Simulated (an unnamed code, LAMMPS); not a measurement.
# Glassy 78SiO2-12MgO-6K2O-4TiO2 (mol %) (147 atoms): cost and accuracy of settings, part 2 of 2

Aim: see how far forces, energy, pressure and gap of glassy 78SiO2-12MgO-6K2O-4TiO2 (mol %) (147 atoms) move when the settings change, and what each change costs. A setting counts as converged where the r.m.s. difference of forces stays under 1 % of the r.m.s. force.

unnamed code; Kohn-Sham DFT, PBE, PAW (set soft_2), plane waves.

The cell: 40 Si, 6 Mg, 6 K, 2 Ti and 93 O. The quench rate of 50 K/ps far exceeds what a furnace or splat quench reaches. The network of bonds at the start is that of the classical potential that made the cell. Only the Γ point is sampled in the main run, in a cell whose shortest periodic width is 13 Å.

So far. Step 9 (Cutoff 600 eV): Forces differ from the reference by 0.6 meV/Å r.m.s., 0.044 % of their size, well within a tolerance of 1 %; the energy by -3.7 meV/atom. Step 10 (Changed: basis.xc_grid = 3): Forces differ from the reference by 0.004 meV/Å r.m.s., 3.0e-4 % of their size, well within a tolerance of 1 %.

## 12. The reference in detail

The comparisons rest on this run, so its electronic structure is set out here.

Neighbours are counted within 2.12 Å (O-Si), 3.18 Å (O-K), 2.62 Å (O-Mg), 2.64 Å (O-Ti).

Length of the force by element and coordination:

| element | coordination | atoms | mean length of the force (eV/Å) | spread | least | most |
| --- | --- | --- | --- | --- | --- | --- |
| K | all | 6 | 0.521 | 0.401 | 0.205 | 1.31 |
| K | 4 | 2 | 0.811 | 0.501 | 0.310 | 1.31 |
| K | 5 | 1 | 0.205 | 0 | 0.205 | 0.205 |
| K | 6 | 3 | 0.432 | 0.237 | 0.257 | 0.768 |
| Mg | all | 6 | 1.40 | 0.253 | 1.06 | 1.82 |
| Mg | 3 | 1 | 1.28 | 0 | 1.28 | 1.28 |
| Mg | 4 | 3 | 1.55 | 0.251 | 1.22 | 1.82 |
| Mg | 5 | 2 | 1.22 | 0.158 | 1.06 | 1.38 |
| O | all | 93 | 1.91 | 1.06 | 0.436 | 6.43 |
| O | 2 | 59 | 1.84 | 1.12 | 0.436 | 6.43 |
| O | 3 | 29 | 2.00 | 0.855 | 0.452 | 3.87 |
| O | 4 | 5 | 2.22 | 1.26 | 0.670 | 3.39 |
| Si | all | 40 | 2.70 | 1.07 | 0.949 | 5.28 |
| Ti | all | 2 | 2.67 | 0.465 | 2.21 | 3.14 |
| Ti | 4 | 1 | 3.14 | 0 | 3.14 | 3.14 |
| Ti | 5 | 1 | 2.21 | 0 | 2.21 | 2.21 |

Löwdin charges by element and coordination (they lack the spilled electrons, 0.068 e an atom on average):

| element | coordination | atoms | mean charge (e) | spread | least | most |
| --- | --- | --- | --- | --- | --- | --- |
| K | all | 6 | 0.872 | 0.0176 | 0.847 | 0.895 |
| K | 4 | 2 | 0.882 | 0.0124 | 0.870 | 0.895 |
| K | 5 | 1 | 0.866 | 0 | 0.866 | 0.866 |
| K | 6 | 3 | 0.866 | 0.0198 | 0.847 | 0.893 |
| Mg | all | 6 | 1.64 | 0.0074 | 1.62 | 1.65 |
| Mg | 3 | 1 | 1.64 | 0 | 1.64 | 1.64 |
| Mg | 4 | 3 | 1.63 | 0.008 | 1.62 | 1.64 |
| Mg | 5 | 2 | 1.64 | 0.0053 | 1.64 | 1.65 |
| O | all | 93 | -0.839 | 0.0945 | -1.08 | -0.581 |
| O | 2 | 59 | -0.810 | 0.0671 | -1.02 | -0.581 |
| O | 3 | 29 | -0.867 | 0.101 | -1.08 | -0.725 |
| O | 4 | 5 | -1.02 | 0.0742 | -1.08 | -0.878 |
| Si | all | 40 | 1.76 | 0.0427 | 1.64 | 1.83 |
| Ti | all | 2 | 1.39 | 0.0114 | 1.38 | 1.40 |
| Ti | 4 | 1 | 1.38 | 0 | 1.38 | 1.38 |
| Ti | 5 | 1 | 1.40 | 0 | 1.40 | 1.40 |

States in the cell by windows of 1 eV, zero at the Fermi level; the larger projections on atomic orbitals stand beside the total:

| from (eV) | to (eV) | total | O p | Si p |
| --- | --- | --- | --- | --- |
| -10 | -9 | 35.5 | 26.7 | 6.0 |
| -9 | -8 | 42.1 | 32.6 | 8.1 |
| -8 | -7 | 32.8 | 26.0 | 3.4 |
| -7 | -6 | 84.6 | 72.1 | 6.1 |
| -6 | -5 | 101.7 | 91.8 | 3.9 |
| -5 | -4 | 96.6 | 90.2 | 2.4 |
| -4 | -3 | 69.7 | 66.4 | 1.2 |
| -3 | -2 | 34.1 | 32.4 | 0.7 |
| -2 | -1 | 3.9 | 3.6 | 0.1 |
| -1 | 0 | 0.1 | 0.1 | 0.0 |
| 0 | 1 | 0.8 | 0.1 | 0.0 |
| 1 | 2 | 11.2 | 1.4 | 0.2 |
| 2 | 3 | 15.8 | 1.9 | 1.3 |
| 3 | 4 | 23.6 | 2.0 | 4.6 |
| 4 | 5 | 40.9 | 3.1 | 11.3 |

Between -26 and -10 eV lie 279 more states.

The stored curve holds about 780 of the 856 electrons; the rest, give or take the few that broadening carries across the Fermi level, lie in deeper levels below its range.

The levels nearest the highest filled one (over half full), pooled over k-points and spins:

| level less the highest filled one (eV) | occupation |
| --- | --- |
| -1.35 | 2 |
| -1.28 | 2 |
| -1.08 | 2 |
| -1.02 | 2 |
| -0.0864 | 2 |
| 0 | 2 |
| 2.12 | 0 |
| 2.36 | 0 |
| 2.38 | 0 |
| 2.42 | 0 |
| 2.66 | 0 |
| 3.04 | 0 |

Electrostatic potential energy in the bc plane at fractional x = 0.330, with atoms of Si and Mg and K and O within 0.2 Å of it. With pseudopotentials it is smooth inside the atoms' cores, unlike the true potential.

Values in eV, 13 rows by 16 columns, each cell a mean:
```
  7   9   9   9   9   5 -12  -4   7   7   4   0   6   8   8   5
  9   9   8   8   9   9   6   8  10  10   7  -6 -18   2   8   9
  8   8   5  -4   7   9  10  10  10  10   7 -13 -29  -1   8   8
  1   7   0 -26 -12  -1  -7   4   3   8   9   7   6   7   3  -8
-17   5   7  -1 -22  -5   3   4  -5 -10   4   4   8   7  -9 -39
  1   7   8   2 -33  -4   8   8   0 -14   2  -4 -22   2   3  -6
  8   8   9   9   0   5   8  10  10  10   8   2 -24 -15   2   7
  8   9   9   9   8   9   9  10  10  10  10   6 -15 -31  -2   7
  9   9   9   9   9  10  10   9   9  10  10   9   5   2   5   7
 -8  10   8   2   1   8   9   9  10   9  10   8   8   8   6 -11
-14   7   3 -32 -33   0   9   9  10   9   8   7   9   9   9 -12
 -9   2   5  -9 -15 -34  -5   6   7   1 -18  -7   7   9   9   0
-15   7   9   9   8  -3 -25 -13   0  -4 -31 -15   6   9   8 -27
```
Columns run along b (12.8 Å; values clipped at the 3rd and 97th percentile), rows up along c (12.8 Å). Atoms in or near the plane, at fractional coordinates: Si at (0.24, 0.17), Mg at (0.76, 0.83), K at (0.97, 0.65), O at (0.28, 0.56), O at (0.77, 0.54), O at (0.99, 0.22), O at (0.34, 0.10).

Valence density in the bc plane at fractional x = 0.330, with atoms of Si and Mg and K and O within 0.2 Å of it. It is the smooth field of the valence electrons, not physical close to the nuclei.

Values in units of 1e0 e/Å³, 13 rows by 16 columns, each cell a mean:
```
0.3 0.0 0.0 0.0 0.0 0.2 0.9 0.5 0.1 0.1 0.3 0.8 0.3 0.0 0.1 0.4
0.0 0.0 0.0 0.0 0.0 0.1 0.4 0.2 0.0 0.0 0.1 0.9 3.4 0.1 0.0 0.0
0.0 0.0 0.4 1.1 0.2 0.1 0.1 0.0 0.0 0.1 0.1 1.8 8.6 0.3 0.1 0.0
0.3 0.0 0.8 3.1 0.7 0.5 1.5 0.4 0.1 0.1 0.1 0.1 0.1 0.1 0.2 0.8
1.5 0.1 0.1 0.3 0.6 0.4 0.6 0.3 0.8 1.7 0.3 0.1 0.1 0.1 0.9 3.7
0.2 0.0 0.0 0.6 4.3 1.2 0.1 0.1 0.9 2.3 0.4 0.8 3.4 0.7 0.2 0.7
0.0 0.0 0.0 0.2 0.8 0.3 0.1 0.0 0.0 0.1 0.1 0.6 2.8 0.7 0.1 0.1
0.0 0.0 0.0 0.0 0.0 0.1 0.2 0.1 0.0 0.0 0.0 0.1 0.3 0.4 0.3 0.1
0.1 0.0 0.0 0.0 0.1 0.0 0.1 0.1 0.1 0.3 0.1 0.1 0.2 0.5 0.2 0.1
1.9 0.1 0.1 0.2 0.2 0.1 0.0 0.0 0.1 0.4 0.2 0.1 0.0 0.1 0.2 1.9
2.2 0.2 0.2 0.2 0.3 0.5 0.1 0.0 0.0 0.0 0.1 0.3 0.1 0.0 0.1 2.1
0.5 0.3 0.5 0.3 1.0 4.5 1.1 0.1 0.3 0.3 0.2 0.4 0.1 0.0 0.1 0.6
2.1 0.1 0.1 0.1 0.2 0.7 0.5 0.3 0.8 0.6 0.3 0.3 0.1 0.0 0.3 3.7
```
Columns run along b (12.8 Å), rows up along c (12.8 Å). Atoms in or near the plane, at fractional coordinates: Si at (0.24, 0.17), Mg at (0.76, 0.83), K at (0.97, 0.65), O at (0.28, 0.56), O at (0.77, 0.54), O at (0.99, 0.22), O at (0.34, 0.10).

Mean Löwdin charges: K +0.87, Mg +1.64, O -0.84, Si +1.76, Ti +1.39 e (they miss 1.2 % of the electrons, so they add up to more than the cell's charge).

## 13. Structure statistics

These statistics describe the geometry on which the runs were made.

Density 2.43 g/cm³, 14.32 Å³ an atom.

Pair distribution functions g(r), in bins of 0.2 Å:

| r (Å) | total | O-O | O-Si | O-K | O-Mg | O-Ti | Si-Si |
| --- | --- | --- | --- | --- | --- | --- | --- |
| 1.40 | 0.04 | 0.00 | 0.10 | 0.00 | 0.00 | 0.00 | 0.00 |
| 1.60 | 4.49 | 0.00 | 13.00 | 0.00 | 0.00 | 0.00 | 0.00 |
| 1.80 | 0.42 | 0.00 | 0.68 | 0.00 | 0.85 | 8.20 | 0.00 |
| 2.00 | 0.30 | 0.00 | 0.00 | 0.00 | 4.57 | 3.65 | 0.00 |
| 2.20 | 0.13 | 0.00 | 0.00 | 0.00 | 2.54 | 0.00 | 0.00 |
| 2.40 | 0.22 | 0.45 | 0.04 | 0.00 | 0.51 | 0.00 | 0.00 |
| 2.60 | 2.12 | 4.92 | 0.07 | 1.99 | 0.45 | 0.00 | 0.00 |
| 2.80 | 0.96 | 1.90 | 0.00 | 2.48 | 0.40 | 0.55 | 0.26 |
| 3.00 | 0.62 | 0.49 | 0.05 | 1.19 | 0.35 | 0.00 | 3.39 |
| 3.20 | 0.93 | 0.72 | 0.37 | 0.88 | 0.75 | 0.45 | 3.72 |
| 3.40 | 0.76 | 0.64 | 0.89 | 0.53 | 0.38 | 0.00 | 0.19 |
| 3.60 | 0.98 | 0.67 | 1.43 | 1.15 | 0.82 | 0.00 | 0.00 |
| 3.80 | 0.96 | 0.56 | 1.55 | 0.42 | 1.35 | 2.50 | 0.15 |
| 4.00 | 1.14 | 0.74 | 1.83 | 0.85 | 1.43 | 1.11 | 0.65 |
| 4.20 | 1.20 | 0.75 | 1.98 | 0.94 | 0.94 | 0.78 | 0.71 |
| 4.40 | 1.06 | 0.87 | 1.13 | 1.25 | 1.62 | 2.10 | 1.47 |
| 4.60 | 0.97 | 1.14 | 0.74 | 0.99 | 1.35 | 1.26 | 1.08 |
| 4.80 | 1.09 | 1.35 | 0.66 | 1.49 | 1.04 | 0.39 | 1.73 |
| 5.00 | 1.07 | 1.50 | 0.65 | 1.21 | 0.78 | 0.55 | 1.13 |
| 5.20 | 1.09 | 1.40 | 0.74 | 1.45 | 0.95 | 0.67 | 1.05 |
| 5.40 | 0.90 | 1.00 | 0.77 | 0.72 | 0.77 | 1.07 | 1.23 |
| 5.60 | 0.92 | 0.83 | 0.95 | 0.81 | 0.82 | 0.86 | 1.07 |
| 5.80 | 0.96 | 0.78 | 1.07 | 1.02 | 0.93 | 1.47 | 1.16 |
| 6.00 | 0.96 | 0.78 | 1.18 | 0.79 | 1.04 | 0.75 | 0.76 |
| 6.20 | 1.01 | 1.03 | 1.17 | 0.78 | 0.90 | 0.94 | 0.35 |

Bonds by pair of elements; cutoffs follow the first minimum of g(r), held within bounds set by covalent radii, and pairs that aren't listed don't count as bonded:

| pair A-B | cutoff (Å) | bonds | mean length (Å) | spread (Å) | shortest (Å) | B about A | A about B |
| --- | --- | --- | --- | --- | --- | --- | --- |
| O-Si | 2.12 | 160 | 1.62 | 0.047 | 1.48 | 1.72 | 4 |
| O-K | 3.18 | 31 | 2.81 | 0.164 | 2.52 | 0.333 | 5.17 |
| O-Mg | 2.62 | 25 | 2.09 | 0.176 | 1.88 | 0.269 | 4.17 |
| O-Ti | 2.64 | 9 | 1.85 | 0.063 | 1.73 | 0.097 | 4.5 |

How many atoms have how many bonded neighbours:

| element | mean | 2 | 3 | 4 | 5 | 6 |
| --- | --- | --- | --- | --- | --- | --- |
| K | 5.17 | 0 | 0 | 2 | 1 | 3 |
| Mg | 4.17 | 0 | 1 | 3 | 2 | 0 |
| O | 2.42 | 59 | 29 | 5 | 0 | 0 |
| Si | 4 | 0 | 0 | 40 | 0 | 0 |
| Ti | 4.5 | 0 | 0 | 1 | 1 | 0 |

Bond angles, per cent of each kind in bins of 5°:

| angle (°) | O-Si-O | Si-O-Si | O-K-O | K-O-Si | O-Mg-O |
| --- | --- | --- | --- | --- | --- |
| 45–50 | 0.0 | 0.0 | 1.5 | 0.0 | 0.0 |
| 50–55 | 0.0 | 0.0 | 13.4 | 0.0 | 0.0 |
| 55–60 | 0.0 | 0.0 | 9.0 | 0.0 | 0.0 |
| 60–65 | 0.0 | 0.0 | 1.5 | 0.0 | 2.4 |
| 65–70 | 0.0 | 0.0 | 7.5 | 0.0 | 2.4 |
| 70–75 | 0.0 | 0.0 | 3.0 | 0.0 | 2.4 |
| 75–80 | 0.0 | 0.0 | 1.5 | 8.2 | 2.4 |
| 80–85 | 0.0 | 0.0 | 7.5 | 8.2 | 4.9 |
| 85–90 | 0.0 | 0.0 | 3.0 | 6.1 | 7.3 |
| 90–95 | 0.4 | 0.0 | 1.5 | 18.4 | 12.2 |
| 95–100 | 5.4 | 0.0 | 7.5 | 8.2 | 17.1 |
| 100–105 | 21.2 | 0.0 | 4.5 | 6.1 | 7.3 |
| 105–110 | 30.4 | 0.0 | 7.5 | 14.3 | 4.9 |
| 110–115 | 27.5 | 0.0 | 4.5 | 8.2 | 4.9 |
| 115–120 | 10.8 | 0.0 | 6.0 | 4.1 | 7.3 |
| 120–125 | 3.8 | 0.0 | 7.5 | 4.1 | 0.0 |
| 125–130 | 0.4 | 4.4 | 0.0 | 6.1 | 2.4 |
| 130–135 | 0.0 | 7.3 | 1.5 | 2.0 | 2.4 |
| 135–140 | 0.0 | 13.2 | 1.5 | 0.0 | 0.0 |
| 140–145 | 0.0 | 16.2 | 0.0 | 2.0 | 0.0 |
| 145–150 | 0.0 | 10.3 | 3.0 | 2.0 | 7.3 |
| 150–155 | 0.0 | 13.2 | 3.0 | 2.0 | 4.9 |
| 155–160 | 0.0 | 14.7 | 1.5 | 0.0 | 2.4 |
| 160–165 | 0.0 | 10.3 | 1.5 | 0.0 | 2.4 |
| 165–170 | 0.0 | 4.4 | 1.5 | 0.0 | 2.4 |
| 170–175 | 0.0 | 5.9 | 0.0 | 0.0 | 0.0 |

Bond angles (no mean is given where the spread exceeds 20°):

| angle | count | mean (°) | spread (°) |
| --- | --- | --- | --- |
| O-Si-O | 240 | 109 | 5.9 |
| Si-O-Si | 68 | 149 | 12 |
| O-K-O | 67 | - | - |
| K-O-Si | 49 | 104 | 18.3 |
| O-Mg-O | 41 | - | - |

Oxygen atoms by the number of network formers (Si, P, Ge, B, Al, As, Ga) bound to them:

| network formers bound to O | O atoms | per cent |
| --- | --- | --- |
| 0 | 1 | 1.1 |
| 1 | 24 | 25.8 |
| 2 | 68 | 73.1 |

Network units: each former by its oxygen neighbours and how many of them bridge to another former:

| former | O neighbours | bridging O | atoms |
| --- | --- | --- | --- |
| Si | 4 | 2 | 6 |
| Si | 4 | 3 | 12 |
| Si | 4 | 4 | 22 |

Bond length by coordination (bonds to H left out):

| element | coordination | atoms | mean bond length (Å) |
| --- | --- | --- | --- |
| K | 4 | 2 | 2.80 |
| K | 5 | 1 | 2.8 |
| K | 6 | 3 | 2.82 |
| Mg | 3 | 1 | 1.90 |
| Mg | 4 | 3 | 2.07 |
| Mg | 5 | 2 | 2.18 |
| O | 2 | 59 | 1.66 |
| O | 3 | 29 | 2.02 |
| O | 4 | 5 | 2.18 |
| Ti | 4 | 1 | 1.81 |
| Ti | 5 | 1 | 1.88 |

Rings of the network by King's shortest-path rule, up to 12 atoms, one path for each pair of neighbours; H, halogens, alkali and alkaline-earth atoms are left out, and the last column divides by all other atoms, bonded or not:

| ring size (atoms) | rings | per network atom |
| --- | --- | --- |
| 6 | 1 | 0.007 |
| 8 | 6 | 0.044 |
| 10 | 9 | 0.067 |
| 12 | 18 | 0.133 |

First main peaks of g(r), for some of the pairs, lie near 2.6 Å (O-O), 1.6 Å (O-Si), 2.8 Å (O-K), 2.0 Å (O-Mg), 1.9 Å (O-Ti) and 3.1 Å (Si-Si). Counting bonds as in the table, 50 % of K atoms have 6, 50 % of Mg atoms have 4, 63 % of O atoms have 2 and all Si atoms have 4 bonded neighbours. The O-Si-O angle averages 109° with a spread of 6°. Counting bonds to Si alone, not to Ti, 73 % of the oxygens join two of these atoms and 26 % one; 1 % join none. The commonest Si unit has 4 oxygens, 4 of them shared with other formers (22 of 40 atoms). Rings of 12 atoms are the most common (53 % of those counted); sizes run from 6 to 12, where the search stops.

A closer look about Ti53, one of the 2 Ti atoms: 11 atoms, nearest first, numbered in the order of the input, with positions taken from that point.

| atom | x | y | z | distance (Å) | bonds | Löwdin charge (e) | Fx | Fy | Fz (eV/Å) |
| --- | --- | --- | --- | --- | --- | --- | --- | --- | --- |
| Ti53 | 0.00 | 0.00 | 0.00 | 0.00 | 5 | 1.40 | -0.49 | -0.66 | -2.05 |
| O125 | -1.22 | 1.24 | 0.54 | 1.83 | 2 | -0.76 | 1.22 | 0.74 | -0.95 |
| O72 | 0.46 | -1.18 | 1.33 | 1.83 | 2 | -0.58 | 1.93 | 0.53 | -0.11 |
| O130 | 1.55 | 1.10 | 0.18 | 1.91 | 2 | -0.77 | -0.33 | -0.28 | -0.08 |
| O70 | 0.11 | -0.17 | -1.91 | 1.92 | 2 | -0.78 | 1.09 | 3.05 | 1.59 |
| O57 | -1.45 | -1.25 | -0.24 | 1.93 | 2 | -0.76 | -0.74 | -0.73 | 0.02 |
| Ti54 | -0.37 | -2.49 | 2.09 | 3.27 | 4 | 1.38 | -3.02 | 0.52 | 0.70 |
| Si30 | -2.72 | -1.32 | -1.27 | 3.27 | 4 | 1.65 | 1.42 | 0.72 | 1.66 |
| Si37 | -2.27 | 1.81 | 1.61 | 3.32 | 4 | 1.70 | -2.60 | -2.39 | -1.09 |
| Si34 | 2.16 | 2.39 | 0.85 | 3.34 | 4 | 1.75 | -0.50 | 0.09 | 1.26 |
| Si2 | -0.05 | -1.11 | -3.17 | 3.36 | 4 | 1.69 | 0.69 | -2.00 | -0.05 |

The column of bonds counts only the pairs O-Si within 2.12 Å, O-K within 3.18 Å, O-Mg within 2.62 Å, O-Ti within 2.64 Å; other neighbours, such as metal atoms beside each other in a compound, aren't counted, and periodic images can show an atom twice.

## 14. Summary of results

| Item | Value |
| --- | --- |
| free energy per atom | -708.3309 eV/atom |
| pressure | 5.073 GPa |
| r.m.s. force component | 1.356 eV/Å |
| gap (highest filled to lowest empty level) | 2.12 eV |
| wall time of the 8 DFT runs | 4.5 min |

Tightening the reference moves its forces by 0.044 % with a cutoff of 600 eV and 0.066 % with the k-mesh 2×2×2, within the tolerance. Of the other numerical variants, basis.xc_grid = 3 (3.0e-4 %) and support functions medium (0.058 %) stay within 1 % of the reference. Dispersion D4 (1.4 %) is in doubt, since the dispersion model switches parameters near this geometry. Among the changes of functional, dispersion, potentials or spin set against this reference that can be judged, functional r2SCAN (500 eV) moves the forces most, by 134 meV/Å r.m.s. (9.9 %). Left aside here: dispersion D4 (18 meV/Å). At 147 atoms the run with support functions medium takes roughly 4.6 times the time of plane waves (whose run also made extra analyses, so the like-for-like ratio is larger), in 14 SCF cycles against 11. In energy the support functions at preset levels lie below plane waves at 420 eV. Their grid holds more waves than that cutoff, so part of the difference is likely the reference's own basis error.

Between filled and empty levels lie 2.12 eV (at Γ alone); a semilocal functional tends to put such gaps too low. In a disordered cell it changes from sample to sample, and tail or defect levels can set it. Counting bonds as in the table, 50 % of K atoms have 6, 50 % of Mg atoms have 4, 63 % of O atoms have 2 and all Si atoms have 4 bonded neighbours.

**Limits.** The force components of 1.4 eV/Å r.m.s. hold both thermal displacement and the mismatch between the potential that made the cell and DFT. The pressure of 5.1 GPa is that of one thermal frame, in which the classical model's bond lengths enter as well as the volume, without the kinetic term.

Wall times in the study that this comes from, which may hold more runs than are used here (K6Mg6Ti2Si40O93, 147 atoms), on shared hosts:

| program | run | level | k-mesh | cutoff | hardware | runs | wall time |
| --- | --- | --- | --- | --- | --- | --- | --- |
| unnamed code | SCF and DOS | PBE | 1×1×1 | 420 eV | 8 threads of AMD EPYC 9R45 (Zen 5) | 2 | 12 to 13 s each |
| unnamed code | SCF and DOS | PBE | 2×2×2 | 420 eV | 8 threads of AMD EPYC 9R45 (Zen 5) | 1 | 1.9 min |
| unnamed code | SCF and DOS | PBE, medium-accuracy support functions | 1×1×1 | 464 eV | 8 threads of AMD EPYC 9R45 (Zen 5) | 1 | 60 s |
| unnamed code | SCF and DOS | PBE+D4 | 1×1×1 | 420 eV | 8 threads of AMD EPYC 9R45 (Zen 5) | 1 | 12 s |
| unnamed code | SCF and DOS | r2SCAN | 1×1×1 | 500 eV | 8 threads of AMD EPYC 9R45 (Zen 5) | 1 | 25 s |
| unnamed code | SCF and DOS | BLYP | 1×1×1 | 420 eV | 8 threads of AMD EPYC 9R45 (Zen 5) | 1 | 12 s |
| unnamed code | SCF and DOS | PBE | 1×1×1 | 600 eV | 8 threads of AMD EPYC 9R45 (Zen 5) | 1 | 17 s |

[Logs are printed without paths, hosts, clocks, repeated set-up lines and the standing remarks that a program may print on its own settings, such as how far it seeks lower states.]

[Hosts, paths, dates, database ids (printed as entryN), source tags and the programs' standing remarks are cut or masked in the printed files.]
